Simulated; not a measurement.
**1 ML Co on Pd(111), hcp site, 4 substrate layers: which magnetic order is lowest**

Does 1 ML Co on Pd(111), hcp site, 4 substrate layers prefer parallel or opposed moments?

Calculated with an electronic-structure code; PBEsol; plane-wave spin-polarised DFT, collinear, default PAW files, relaxation of atoms.

Report form: the programs' logs are mostly left out.

## 1. The structure

The cell holds 5 atoms: 4 Pd and 1 Co. Cell: a = 2.753 Å, b = 2.753 Å, c = 22.834 Å, α = 90.0°, β = 90.0°, γ = 120.0°. pseudomorphic film on a typed substrate lattice, hard-sphere layer spacings, unrelaxed, 14 A of vacuum. Vacuum lies along c.

## 2. A first, coarse relaxation

The free atoms are relaxed at fixed cell.

File input.yaml:

```yaml
crystal:
  lattice:
    - [2.752767, 0.0, 0.0]
    - [-1.376383, 2.383966, 0.0]
    - [0.0, 0.0, 22.833802]
  atoms:
    - { symbol: Pd, position: [0.0, 0.0, 0.306563] }
    - { symbol: Pd, position: [0.666667, 0.333333, 0.404997] }
    - { symbol: Pd, position: [0.333333, 0.666667, 0.503431] }
    - { symbol: Pd, position: [0.0, 0.0, 0.601865] }
    - { symbol: Co, position: [0.333333, 0.666667, 0.693437], spin: 2.0 }
magnetization:
  spin_polarized: true
kpoints:
  mp_grid: { grid: [10, 10, 1] }
hamiltonian:
  xc: pbesol
scf:
  occupations: { method: fermi_dirac, width: 0.1 }
  lower_state_search: "off"
relax:
  adjacent_minimum: "off"
  f_tol: 0.05
  max_steps: 40
```

Started as:

```bash
$ dft run input.yaml --threads 4 --pin off --max-ram 8192MiB --backend cpu --events-out ev --progress --plain --runs-dir out
```

Run time: 22 s. Hardware: 4 threads of Arm Neoverse V1, shared host; peak memory 0.56 GiB.

Relaxation path:

```csv
step,energy less that of the first step (eV),largest force component (eV/Å)
1,0.0000,0.7574
2,-0.0496,0.1506
3,-0.0514,0.0167
```

The run keeps the 6 symmetry operations that it works with, so distortions that break them were not tested.

The atoms that moved most (Å):

```
atom     dx     dy      dz  length
 Co5  0.000  0.000  -0.101   0.101
 Pd4  0.000  0.000   0.032   0.032
 Pd1  0.000  0.000   0.031   0.031
 Pd2  0.000  0.000   0.024   0.024
 Pd3  0.000  0.000   0.014   0.014
```

The relaxed structure:

```xyz
5
Lattice="2.7528 0.0000 0.0000 -1.3764 2.3840 0.0000 0.0000 0.0000 22.8338" Properties=species:S:1:pos:R:3
Pd    0.0000    0.0000    7.0311
Pd    1.3764    0.7947    9.2715
Pd    0.0000    1.5893   11.5088
Pd    0.0000    0.0000   13.7751
Co    0.0000    1.5893   15.7331
```

The relaxation ends 10 meV an atom lower, with a largest force component of 0.017 eV/Å.

## 3. Relaxing the structure

The relaxation goes on from the geometry reached so far.

input.yaml, the sections that differ from step 2:

```yaml
crystal:
  lattice:
    - [2.75276691, -2.9e-07, 0.0]
    - [-1.37638321, 2.38396622, 0.0]
    - [0.0, 0.0, 22.833802]
  atoms:
    - { symbol: Pd, position: [0.0, 0.0, 0.30792613] }
    - { symbol: Pd, position: [0.66666667, 0.33333333, 0.40604104] }
    - { symbol: Pd, position: [0.33333333, 0.66666667, 0.50402253] }
    - { symbol: Pd, position: [0.0, 0.0, 0.60327516] }
    - { symbol: Co, position: [0.33333333, 0.66666667, 0.68902814], spin: 2.0 }
kpoints:
  mp_grid: { grid: [16, 16, 1] }
relax:
  adjacent_minimum: "off"
  f_tol: 0.01
  max_steps: 60
# magnetization, hamiltonian, scf: as in step 2
```

Wall time 48 s (4 threads); peak memory 0.7 GiB; 3.1 min of CPU time.

Step by step:

| step | energy less that of the first step (eV) | largest force component (eV/Å) |
| --- | --- | --- |
| 1 | 0.0000 | 0.0447 |
| 2 | -0.0002 | 0.0130 |
| 3 | -0.0002 | 0.0010 |

Forces are held to the 6 operations that the run works with; a distortion that breaks them can't arise in this run.

Final coordinates:

```cif
data_structure
_symmetry_space_group_name_H-M 'P 1'
_symmetry_Int_Tables_number 1
_cell_length_a 2.7528
_cell_length_b 2.7528
_cell_length_c 22.8338
_cell_angle_alpha 90.000
_cell_angle_beta 90.000
_cell_angle_gamma 120.000
_cell_volume 149.85
loop_
_atom_site_label
_atom_site_type_symbol
_atom_site_fract_x
_atom_site_fract_y
_atom_site_fract_z
_atom_site_occupancy
Pd1 Pd 0.00000 0.00000 0.30815 1
Pd2 Pd 0.66667 0.33333 0.40607 1
Pd3 Pd 0.33333 0.66667 0.50389 1
Pd4 Pd 0.00000 0.00000 0.60309 1
Co5 Co 0.33333 0.66667 0.68909 1
```

## 4. Start 1: ferro +

A self-consistent run from these starting moments shows which magnetic state they lead to.

All moments start parallel, the simplest order.

input.yaml, the sections that differ from step 3:

```yaml
crystal:
  lattice:
    - [2.75276691, -2.9e-07, 0.0]
    - [-1.37638321, 2.38396622, 0.0]
    - [0.0, 0.0, 22.833802]
  atoms:
    - { symbol: Pd, position: [0.0, 0.0, 0.3081453] }
    - { symbol: Pd, position: [0.66666667, 0.33333333, 0.40607463] }
    - { symbol: Pd, position: [0.33333333, 0.66666667, 0.50388803] }
    - { symbol: Pd, position: [0.0, 0.0, 0.60309325] }
    - { symbol: Co, position: [0.33333333, 0.66666667, 0.68909179], spin: 2.0 }
checkpoint:
  write: ground.run
  compress: false
  write_wavefunctions: false
  write_every: 100000
# magnetization, kpoints, hamiltonian, scf: as in step 3
# relax: removed
```

It took 28 s on 4 threads; peak memory 0.65 GiB; 1.8 min of CPU time.

Site moment by atom:

```
atom  site moment (μB)
 Pd1              0.02
 Pd2              0.06
 Pd3              0.14
 Pd4              0.35
 Co5              2.06
```

The run ends ferromagnetic, with moments up to 2.06 μB.

## 5. Start 2: antiferro q=(0,1/2,0) +−

Wavevectors q are in fractions of the reciprocal vectors of the first cell as typed.

Opposed moments come next; the k mesh has the same density, so that energies compare.

The cell is doubled to 10 atoms to hold this order.

input.yaml, the sections that differ from step 4:

```yaml
crystal:
  lattice:
    - [2.75276691, -2.9e-07, 0.0]
    - [-2.75276642, 4.76793244, 0.0]
    - [0.0, 0.0, 22.833802]
  atoms:
    - { symbol: Pd, position: [0.0, 0.0, 0.3081453] }
    - { symbol: Pd, position: [0.0, 0.5, 0.3081453] }
    - { symbol: Pd, position: [0.66666667, 0.166666665, 0.40607463] }
    - { symbol: Pd, position: [0.66666667, 0.666666665, 0.40607463] }
    - { symbol: Pd, position: [0.33333333, 0.333333335, 0.50388803] }
    - { symbol: Pd, position: [0.33333333, 0.833333335, 0.50388803] }
    - { symbol: Pd, position: [0.0, 0.0, 0.60309325] }
    - { symbol: Pd, position: [0.0, 0.5, 0.60309325] }
    - { symbol: Co, position: [0.33333333, 0.333333335, 0.68909179], spin: 2.0 }
    - { symbol: Co, position: [0.33333333, 0.833333335, 0.68909179], spin: -2.0 }
kpoints:
  mp_grid: { grid: [16, 8, 1] }
output:
  write_density: true
  write_potential: true
  elf: true
  volumetric_format: npy
# magnetization, hamiltonian, scf, checkpoint: as in step 4
```

It took 1.9 min on 4 threads; peak memory 2.6 GiB.

Site moment by atom:

```
atom  site moment (μB)
 Pd1              0.00
 Pd2              0.00
 Pd3             -0.01
 Pd4              0.01
 Pd5              0.00
 Pd6              0.00
 Pd7             -0.07
 Pd8              0.07
 Co9              1.90
Co10             -1.90
```

The run ends antiferromagnetic, with moments up to 1.90 μB, 46.3 meV an atom above the first run in free energy.

## 6. The states side by side

Lowest of the starts tried; no proof of the ground state. Ranking, by row:

| typed order | final state | order kept | energy over the lowest (meV an atom) | energy (meV a magnetic atom) | largest moment (μB) | net moment (μB a cell) | atoms |
| --- | --- | --- | --- | --- | --- | --- | --- |
| ferro + | ferromagnetic | yes | 0 | 0 | 2.064 | 2.544 | 5 |
| antiferro q=(0,1/2,0) +- | antiferromagnetic | yes | 46.3 | 231.5 | 1.903 | 0 | 10 |

## 7. Outcome

- lowest state found: ferromagnetic (typed ferro +)
- largest site moment in that state: 2.06 μB
- net moment a cell in that state: 2.54 μB
- next state: antiferromagnetic, 232 meV a magnetic atom higher

Of the runs that finished, the ferromagnetic state from the start «ferro +» lies lowest, with moments up to 2.06 μB, 232 meV a magnetic atom below the next, an antiferromagnetic state. The moment on Co5 and its copies runs from 1.90 to 2.06 μB over the orders, a modest change.

To bear in mind: Only free energies at a smearing of 0.1 eV are compared; with states at the Fermi level the differences shift at zero width. Only the starts of this study were tried, which is no proof of the ground state: further patterns and wavevectors are not in the ranking. The self-consistent state leaves out spin–orbit coupling, though moments sit on 4d or 5d atoms. The program's own search for lower states was off in the run that this rests on.

[Logs and program files are shortened in this print: banners, set-up blocks, solver, clock and traceback lines can be left out without a mark of their own.]

[Logs are printed without paths, hosts, clocks, repeated set-up lines and the standing remarks that a program may print on its own settings, such as how far it seeks lower states.]

[Hosts, paths, dates, database ids (printed as entryN), source tags and the programs' standing remarks are cut or masked in the printed files.]

[Where a cell is said to come from a database of computed structures, the database is the Materials Project.]
